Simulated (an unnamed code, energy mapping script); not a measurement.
**VS2 in the CdI2 structure: exchange couplings from total energies**

Wanted: the magnetic order of VS2 in the CdI2 structure, its couplings and an estimate of its ordering temperature, by PBE+U (2.11 eV).

Calculated with the unnamed code; PBE with U = 2.11 eV on V d, ortho-atomic projectors; plane waves, U on orthogonalised atomic orbitals unless named otherwise, collinear spin, no spin–orbit coupling.

This is a report of a sequence of runs, with most program output left out.

### 1. Set-up

The structure is trigonal, space group P-3m1 (No. 164). Conventional cell: a = 3.239 Å, b = 3.239 Å, c = 5.319 Å, α = 90.00°, β = 90.00°, γ = 120.00°. Nearest to V lie 6 S at 2.35 Å. S has 3 V at 2.35 Å nearest. CdI2 prototype, lattice guessed from radii. Farther neighbours and most contacts between anions are not listed.

Structure file:

```cif
data_structure
_symmetry_space_group_name_H-M 'P-3m1'
_symmetry_Int_Tables_number 164
_cell_length_a 3.2389
_cell_length_b 3.2389
_cell_length_c 5.3188
_cell_angle_alpha 90.000
_cell_angle_beta 90.000
_cell_angle_gamma 120.000
_cell_volume 48.32
loop_
_atom_site_label
_atom_site_type_symbol
_atom_site_symmetry_multiplicity
_atom_site_Wyckoff_symbol
_atom_site_fract_x
_atom_site_fract_y
_atom_site_fract_z
_atom_site_occupancy
V1 V 1 a 0.00000 0.00000 0.00000 1
S1 S 2 d 0.33333 0.66667 0.26907 1
```

This cell was built for the study (CdI2 prototype, lattice guessed from radii), not taken from an experiment; the compound need not form in this structure.

The cell was relaxed beforehand in the unnamed code under PBEsol with U = 3.2 eV on V d, ortho-atomic projectors, D3(BJ) dispersion, from parallel moments.

The U corrects the self-interaction that lets semilocal functionals spread d and f electrons too far. Its value here is typed, not computed.

### 2. A run to fix the orbital filling

A corrected shell can settle in several orbital fillings. One parallel run, with an occupation width a fifth wider than the orders use, therefore is to supply the occupation matrices. All orders start from them.

input.yaml reads:

```yaml
crystal:
  lattice:
    - [3.238869473, 2.7548e-05, 0.0]
    - [-1.619458594, 2.80492947, 0.0]
    - [0.0, 0.0, 5.318783463]
  atoms:
    - { symbol: V, position: [0.0, 0.0, 0.0], spin: 2.0 }
    - { symbol: S, position: [0.333333333, 0.666666667, 0.269072003] }
    - { symbol: S, position: [0.666666667, 0.333333333, 0.730927997] }
magnetization:
  spin_polarized: true
kpoints:
  mp_grid: { grid: [11, 11, 6] }
hamiltonian:
  xc: pbe
  hubbard:
    sites: [{ species: V, l: d, u_eff: 2.11 }]
    projectors: ortho-atomic
scf:
  occupations: { method: fermi_dirac, width: 0.06 }
output:
  eigenvalues: true
```

Launch:

```
> dft run input.yaml --threads 4 --pin off --max-ram 8192MiB --backend cpu --events-out ev --progress --plain --runs-dir out
```

Wall time 30 s (4 threads of Arm Neoverse N1, shared host); peak memory 0.61 GiB; 1.7 min of CPU time.

Numbers from this step:

* final state: ferromagnetic
* electrons in the corrected shells: 3.778 e
* largest moment: 1.151 μB

### 3. Order 1: parallel, cell A of 6 atoms

Each cell gets its own parallel run on the same mesh, so that most of the mesh error cancels in the differences.

input.yaml reads:

```yaml
crystal:
  lattice:
    - [-3.238869473, -2.7548e-05, 0.0]
    - [-4.7715e-05, 5.609886488, 0.0]
    - [1.619458594, -2.80492947, -5.318783463]
  atoms:
    - { symbol: V, position: [0.0, 0.0, 0.0], spin: 2.0 }
    - { symbol: V, position: [0.5, 0.5, 0.0], spin: 2.0 }
    - { symbol: S, position: [0.865463999, 0.198797332, 0.730927997] }
    - { symbol: S, position: [0.365463999, 0.698797332, 0.730927997] }
    - { symbol: S, position: [0.134536001, 0.801202668, 0.269072003] }
    - { symbol: S, position: [0.634536001, 0.301202668, 0.269072003] }
magnetization:
  spin_polarized: true
kpoints:
  mp_grid: { grid: [10, 7, 10] }
hamiltonian:
  xc: pbe
  hubbard:
    sites:
      - { species: V, l: d, u_eff: 2.11 }
      - { site: 0, l: d, u_eff: 2.11, starting_ns: [{ spin: up, occupation_matrix: v1_major }, { spin: down, occupation_matrix: v1_minor }] }
      - { site: 1, l: d, u_eff: 2.11, starting_ns: [{ spin: up, occupation_matrix: v1_major }, { spin: down, occupation_matrix: v1_minor }] }
    projectors: ortho-atomic
    occupation_matrices:
      v1_major:
        matrix:
          - [0.709, 0.0, 0.0, 0.0, 0.0]
          - [0.0, 0.521, 0.0, 0.0, -0.04]
          - [0.0, 0.0, 0.521, -0.04, 0.0]
          - [0.0, 0.0, -0.04, 0.43, 0.0]
          - [0.0, -0.04, 0.0, 0.0, 0.43]
      v1_minor:
        matrix:
          - [0.126, 0.0, 0.0, 0.0, 0.0]
          - [0.0, 0.293, 0.0, 0.0, 0.104]
          - [0.0, 0.0, 0.293, 0.104, 0.0]
          - [0.0, 0.0, 0.104, 0.227, 0.0]
          - [0.0, 0.104, 0.0, 0.0, 0.227]
scf:
  occupations: { method: fermi_dirac, width: 0.05 }
output:
  eigenvalues: true
```

Run time: 2.6 min. Hardware: 4 threads; peak memory 1.9 GiB; 9.4 min of CPU time.

Spin moment in the sphere by atom:

```
atom  spin moment in the sphere (μB)
  V1                            1.15
  V2                            1.15
  S3                           -0.14
  S4                           -0.14
  S5                           -0.14
  S6                           -0.14
```

The run ends ferromagnetic.

### 4. Order 2: compensated +−, cell A of 6 atoms

This order reverses 4 of the 6 neighbours at 3.24 Å and 2 of the 2 neighbours at 5.32 Å, counted for an average magnetic atom.

input.yaml: that of step 3 with these lines changed.

```diff
@@ -7,3 +7,3 @@
     - { symbol: V, position: [0.0, 0.0, 0.0], spin: 2.0 }
-    - { symbol: V, position: [0.5, 0.5, 0.0], spin: 2.0 }
+    - { symbol: V, position: [0.5, 0.5, 0.0], spin: -2.0 }
     - { symbol: S, position: [0.865463999, 0.198797332, 0.730927997] }
@@ -22,3 +22,3 @@
       - { site: 0, l: d, u_eff: 2.11, starting_ns: [{ spin: up, occupation_matrix: v1_major }, { spin: down, occupation_matrix: v1_minor }] }
-      - { site: 1, l: d, u_eff: 2.11, starting_ns: [{ spin: up, occupation_matrix: v1_major }, { spin: down, occupation_matrix: v1_minor }] }
+      - { site: 1, l: d, u_eff: 2.11, starting_ns: [{ spin: up, occupation_matrix: v1_minor }, { spin: down, occupation_matrix: v1_major }] }
     projectors: ortho-atomic
```

Run time: 73 s. Hardware: 4 threads; peak memory 1.8 GiB.

Spin moment in the sphere by atom:

```
atom  spin moment in the sphere (μB)
  V1                            1.12
  V2                           -1.12
  S3                            0.04
  S4                           -0.04
  S5                            0.04
  S6                           -0.04
```

The run ends antiferromagnetic, 34.98 meV a magnetic atom above the parallel order of its cell (energies taken at zero occupation width, not the printed F).

### 5. Order 3: parallel, cell B of 6 atoms

The parallel order again, as the reference for this cell.

This run holds the same structure in another cell (b 5.610 → 3.239 Å, c 6.227 → 10.638 Å, α 116.8 → 90.0°, β 105.1 → 90.0°, γ 90.0 → 120.0°).

input.yaml reads:

```yaml
crystal:
  lattice:
    - [3.238869473, 2.7548e-05, 0.0]
    - [-1.619458594, 2.80492947, 0.0]
    - [0.0, 0.0, 10.637566926]
  atoms:
    - { symbol: V, position: [0.0, 0.0, 0.0], spin: 2.0 }
    - { symbol: V, position: [0.0, 0.0, 0.5], spin: 2.0 }
    - { symbol: S, position: [0.333333333, 0.666666667, 0.134536002] }
    - { symbol: S, position: [0.333333333, 0.666666667, 0.634536002] }
    - { symbol: S, position: [0.666666667, 0.333333333, 0.365463998] }
    - { symbol: S, position: [0.666666667, 0.333333333, 0.865463998] }
magnetization:
  spin_polarized: true
kpoints:
  mp_grid: { grid: [11, 11, 3] }
hamiltonian:
  xc: pbe
  hubbard:
    sites:
      - { species: V, l: d, u_eff: 2.11 }
      - { site: 0, l: d, u_eff: 2.11, starting_ns: [{ spin: up, occupation_matrix: v1_major }, { spin: down, occupation_matrix: v1_minor }] }
      - { site: 1, l: d, u_eff: 2.11, starting_ns: [{ spin: up, occupation_matrix: v1_major }, { spin: down, occupation_matrix: v1_minor }] }
    projectors: ortho-atomic
    occupation_matrices:
      v1_major:
        matrix:
          - [0.709, 0.0, 0.0, 0.0, 0.0]
          - [0.0, 0.521, 0.0, 0.0, -0.04]
          - [0.0, 0.0, 0.521, -0.04, 0.0]
          - [0.0, 0.0, -0.04, 0.43, 0.0]
          - [0.0, -0.04, 0.0, 0.0, 0.43]
      v1_minor:
        matrix:
          - [0.126, 0.0, 0.0, 0.0, 0.0]
          - [0.0, 0.293, 0.0, 0.0, 0.104]
          - [0.0, 0.0, 0.293, 0.104, 0.0]
          - [0.0, 0.0, 0.104, 0.227, 0.0]
          - [0.0, 0.104, 0.0, 0.0, 0.227]
scf:
  occupations: { method: fermi_dirac, width: 0.05 }
output:
  eigenvalues: true
```

It took 28 s on 4 threads; peak memory 0.64 GiB; 97 s of CPU time.

The run ends ferromagnetic. For each magnetic atom its energy differs from the parallel run of the first cell by -0.36 meV, an error that one common reference would have brought in.

### 6. Run 4 (compensated +−; cell B, 6 atoms)

This order reverses 0 of the 6 neighbours at 3.24 Å and 2 of the 2 neighbours at 5.32 Å, counted for an average magnetic atom.

input.yaml: that of step 5 with these lines changed.

```diff
@@ -7,3 +7,3 @@
     - { symbol: V, position: [0.0, 0.0, 0.0], spin: 2.0 }
-    - { symbol: V, position: [0.0, 0.0, 0.5], spin: 2.0 }
+    - { symbol: V, position: [0.0, 0.0, 0.5], spin: -2.0 }
     - { symbol: S, position: [0.333333333, 0.666666667, 0.134536002] }
@@ -22,3 +22,3 @@
       - { site: 0, l: d, u_eff: 2.11, starting_ns: [{ spin: up, occupation_matrix: v1_major }, { spin: down, occupation_matrix: v1_minor }] }
-      - { site: 1, l: d, u_eff: 2.11, starting_ns: [{ spin: up, occupation_matrix: v1_major }, { spin: down, occupation_matrix: v1_minor }] }
+      - { site: 1, l: d, u_eff: 2.11, starting_ns: [{ spin: up, occupation_matrix: v1_minor }, { spin: down, occupation_matrix: v1_major }] }
     projectors: ortho-atomic
```

The job ended after 16 s (4 threads; peak memory 0.62 GiB; 56 s of CPU time).

The run ends antiferromagnetic, 9.29 meV a magnetic atom above the parallel order of its cell (energies taken at zero occupation width, not the printed F).

### 7. Parallel start in cell C (6 atoms)

This run holds the same structure in another cell (b 3.239 → 5.319 Å, c 10.638 → 5.610 Å, γ 120.0 → 90.0°).

input.yaml reads:

```yaml
crystal:
  lattice:
    - [-3.238869473, -2.7548e-05, 0.0]
    - [0.0, 0.0, -5.318783463]
    - [4.7715e-05, -5.609886488, 0.0]
  atoms:
    - { symbol: V, position: [0.5, 0.0, 0.5], spin: 2.0 }
    - { symbol: V, position: [0.0, 0.0, 0.0], spin: 2.0 }
    - { symbol: S, position: [0.500000001, 0.730927997, 0.166666666] }
    - { symbol: S, position: [0.0, 0.730927997, 0.666666666] }
    - { symbol: S, position: [0.0, 0.269072003, 0.333333334] }
    - { symbol: S, position: [0.499999999, 0.269072003, 0.833333334] }
magnetization:
  spin_polarized: true
kpoints:
  mp_grid: { grid: [10, 6, 6] }
hamiltonian:
  xc: pbe
  hubbard:
    sites:
      - { species: V, l: d, u_eff: 2.11 }
      - { site: 0, l: d, u_eff: 2.11, starting_ns: [{ spin: up, occupation_matrix: v1_major }, { spin: down, occupation_matrix: v1_minor }] }
      - { site: 1, l: d, u_eff: 2.11, starting_ns: [{ spin: up, occupation_matrix: v1_major }, { spin: down, occupation_matrix: v1_minor }] }
    projectors: ortho-atomic
    occupation_matrices:
      v1_major:
        matrix:
          - [0.709, 0.0, 0.0, 0.0, 0.0]
          - [0.0, 0.521, 0.0, 0.0, -0.04]
          - [0.0, 0.0, 0.521, -0.04, 0.0]
          - [0.0, 0.0, -0.04, 0.43, 0.0]
          - [0.0, -0.04, 0.0, 0.0, 0.43]
      v1_minor:
        matrix:
          - [0.126, 0.0, 0.0, 0.0, 0.0]
          - [0.0, 0.293, 0.0, 0.0, 0.104]
          - [0.0, 0.0, 0.293, 0.104, 0.0]
          - [0.0, 0.0, 0.104, 0.227, 0.0]
          - [0.0, 0.104, 0.0, 0.0, 0.227]
scf:
  occupations: { method: fermi_dirac, width: 0.05 }
output:
  eigenvalues: true
```

The job ended after 91 s (4 threads; peak memory 1.2 GiB).

The run ends ferromagnetic. For each magnetic atom its energy differs from the parallel run of the first cell by -0.30 meV, an error that one common reference would have brought in.

### 8. Order 6: compensated +−, cell C of 6 atoms

This order reverses 4 of the 6 neighbours at 3.24 Å and 0 of the 2 neighbours at 5.32 Å, counted for an average magnetic atom.

input.yaml: that of step 7 with these lines changed.

```diff
@@ -7,3 +7,3 @@
     - { symbol: V, position: [0.5, 0.0, 0.5], spin: 2.0 }
-    - { symbol: V, position: [0.0, 0.0, 0.0], spin: 2.0 }
+    - { symbol: V, position: [0.0, 0.0, 0.0], spin: -2.0 }
     - { symbol: S, position: [0.500000001, 0.730927997, 0.166666666] }
@@ -22,3 +22,3 @@
       - { site: 0, l: d, u_eff: 2.11, starting_ns: [{ spin: up, occupation_matrix: v1_major }, { spin: down, occupation_matrix: v1_minor }] }
-      - { site: 1, l: d, u_eff: 2.11, starting_ns: [{ spin: up, occupation_matrix: v1_major }, { spin: down, occupation_matrix: v1_minor }] }
+      - { site: 1, l: d, u_eff: 2.11, starting_ns: [{ spin: up, occupation_matrix: v1_minor }, { spin: down, occupation_matrix: v1_major }] }
     projectors: ortho-atomic
```

Run time: 45 s. Hardware: 4 threads; peak memory 1.1 GiB.

The run ends antiferromagnetic, 32.49 meV a magnetic atom above the parallel order of its cell (energies taken at zero occupation width, not the printed F).

### 9. Parallel start in cell D (9 atoms)

A new cell needs its own zero of energy.

input.yaml reads:

```yaml
crystal:
  lattice:
    - [-3.238869473, -2.7548e-05, 0.0]
    - [0.0, 0.0, -5.318783463]
    - [1.619506309, -8.414815958, 0.0]
  atoms:
    - { symbol: V, position: [0.333333333, 0.0, 0.666666667], spin: 2.0 }
    - { symbol: V, position: [0.666666667, 0.0, 0.333333333], spin: 2.0 }
    - { symbol: V, position: [0.0, 0.0, 0.0], spin: 2.0 }
    - { symbol: S, position: [0.222222223, 0.730927997, 0.444444444] }
    - { symbol: S, position: [0.555555556, 0.730927997, 0.111111111] }
    - { symbol: S, position: [0.888888889, 0.730927997, 0.777777778] }
    - { symbol: S, position: [0.777777777, 0.269072003, 0.555555556] }
    - { symbol: S, position: [0.111111111, 0.269072003, 0.222222222] }
    - { symbol: S, position: [0.444444444, 0.269072003, 0.888888889] }
magnetization:
  spin_polarized: true
kpoints:
  mp_grid: { grid: [10, 6, 10] }
hamiltonian:
  xc: pbe
  hubbard:
    sites:
      - { species: V, l: d, u_eff: 2.11 }
      - { site: 0, l: d, u_eff: 2.11, starting_ns: [{ spin: up, occupation_matrix: v1_major }, { spin: down, occupation_matrix: v1_minor }] }
      - { site: 1, l: d, u_eff: 2.11, starting_ns: [{ spin: up, occupation_matrix: v1_major }, { spin: down, occupation_matrix: v1_minor }] }
      - { site: 2, l: d, u_eff: 2.11, starting_ns: [{ spin: up, occupation_matrix: v1_major }, { spin: down, occupation_matrix: v1_minor }] }
    projectors: ortho-atomic
    occupation_matrices:
      v1_major:
        matrix:
          - [0.709, 0.0, 0.0, 0.0, 0.0]
          - [0.0, 0.521, 0.0, 0.0, -0.04]
          - [0.0, 0.0, 0.521, -0.04, 0.0]
          - [0.0, 0.0, -0.04, 0.43, 0.0]
          - [0.0, -0.04, 0.0, 0.0, 0.43]
      v1_minor:
        matrix:
          - [0.126, 0.0, 0.0, 0.0, 0.0]
          - [0.0, 0.293, 0.0, 0.0, 0.104]
          - [0.0, 0.0, 0.293, 0.104, 0.0]
          - [0.0, 0.0, 0.104, 0.227, 0.0]
          - [0.0, 0.104, 0.0, 0.0, 0.227]
scf:
  occupations: { method: fermi_dirac, width: 0.05 }
output:
  eigenvalues: true
```

The job ended after 5.7 min (4 threads; peak memory 3.3 GiB).

The run ends ferromagnetic. For each magnetic atom its energy differs from the parallel run of the first cell by -0.23 meV, an error that one common reference would have brought in.

### 10. Uncompensated ++− start in cell D (9 atoms)

Reversing part of the moments probes the couplings between the two sets.

input.yaml: that of step 9 with these lines changed.

```diff
@@ -8,3 +8,3 @@
     - { symbol: V, position: [0.666666667, 0.0, 0.333333333], spin: 2.0 }
-    - { symbol: V, position: [0.0, 0.0, 0.0], spin: 2.0 }
+    - { symbol: V, position: [0.0, 0.0, 0.0], spin: -2.0 }
     - { symbol: S, position: [0.222222223, 0.730927997, 0.444444444] }
@@ -26,3 +26,3 @@
       - { site: 1, l: d, u_eff: 2.11, starting_ns: [{ spin: up, occupation_matrix: v1_major }, { spin: down, occupation_matrix: v1_minor }] }
-      - { site: 2, l: d, u_eff: 2.11, starting_ns: [{ spin: up, occupation_matrix: v1_major }, { spin: down, occupation_matrix: v1_minor }] }
+      - { site: 2, l: d, u_eff: 2.11, starting_ns: [{ spin: up, occupation_matrix: v1_minor }, { spin: down, occupation_matrix: v1_major }] }
     projectors: ortho-atomic
```

Run time: 20 min. Hardware: 4 threads; peak memory 3.3 GiB.

The run was stopped unfinished when the time set aside for it ran out, so what it printed is not taken as a result.

### 11. The fit

Each energy difference is a sum of couplings weighted by the pairs that the order reverses. A few near shells are fitted to the differences by least squares. Energies are those extrapolated to zero occupation width, not the free energies F.

Energies from the parallel order of the same cell:

```
                   order  atoms  energy (meV a magnetic atom)  moments (μB)  moments kept as typed  opposed neighbours at 3.24, 5.32 Å
      parallel in cell A      6                          0.00          1.15                    yes                                0, 0
compensated +− in cell A      6                         34.98          1.12                    yes                                4, 2
      parallel in cell B      6                          0.00          1.15                    yes                                0, 0
compensated +− in cell B      6                          9.29          1.16                    yes                                0, 2
      parallel in cell C      6                          0.00          1.15                    yes                                0, 0
compensated +− in cell C      6                         32.49          1.13                    yes                                4, 0
      parallel in cell D      9                          0.00          1.15                    yes                                0, 0
```

Fitted to E = −Σ J e·e over ordered pairs of unit vectors (J > 0 favours parallel moments):

```
pair  distance (Å)  neighbours  J (meV)
 V–V          3.24           6     3.78
 V–V          5.32           2     1.76
```

These orders cannot tell some unfitted shells from fitted ones: the value at 3.24 Å holds J(3.24) + J(5.61); other unfitted shells add to the values wholly or in part. No temperature is drawn.

Adding the shell at 6.23 Å gives 3.6, 1.0 and 0.21 meV, an exact solve that tests nothing.

The script's first fit took in one more shell; these couplings were computed anew from the same energies.

Limits of this fit: 1 of the orders did not finish or lost their signs.

### 12. Results

```yaml
lowest_order_tried: parallel
largest_fitted_value_a_combination_of_shells_v_v_at_3p24_a: 3.78 meV
```

Of the orders tried, VS2 in the CdI2 structure prefers parallel moments under PBE+U (2.11 eV). Orders that were not tried, spirals among them, may lie lower. The largest fitted value is 3.8 meV, at 3.24 Å. It is a combination of shells that these orders cannot split, so neither its size nor its sign can be laid on that pair alone. The orders also reverse pairs at 5.61 and 6.23 Å, which are not fitted, so the fitted values hold their part too. No fitted order reverses the pairs at 6.48 Å, so their coupling is unknown and is set to zero in the model. With 3 differences for 2 couplings the fit misses by 2.3 meV at most, which is not small: farther shells, terms beyond the Heisenberg form or the mesh can cause that. Taking in the shell at 6.23 Å as well gives 3.6, 1.0 and 0.21 meV. The shorter fit, which has an equation to spare, is the one used. In the fitted orders moments change by up to 2.3 % against the parallel run of the same cell, so their size stays put. Every order is gapless on its mesh at this level. In a metal exchange reaches farther, and a short model of fixed moments is less apt; where the compound is in fact an insulator, these couplings come from a wrongly metallic state. With a near shell that the orders cannot separate, no temperature is given. The program narrowed the symmetry for the carried occupation matrices. Where that marks an ordered orbital filling, bonds of one length need not share one coupling; each fitted J is a mean over the bonds that the orders reverse. The cell was built from a prototype and relaxed; a distortion that needs a larger cell, or another structure that the compound may prefer, is not captured.

[Logs and program files are shortened in this print: banners, set-up blocks, solver, clock and traceback lines can be left out without a mark of their own.]

[Logs are printed without paths, hosts, clocks, repeated set-up lines and the standing remarks that a program may print on its own settings, such as how far it seeks lower states.]

[Hosts, paths, dates, database ids (printed as entryN), source tags and the programs' standing remarks are cut or masked in the printed files.]

[Where a cell is said to come from a database of computed structures, the database is the Materials Project.]
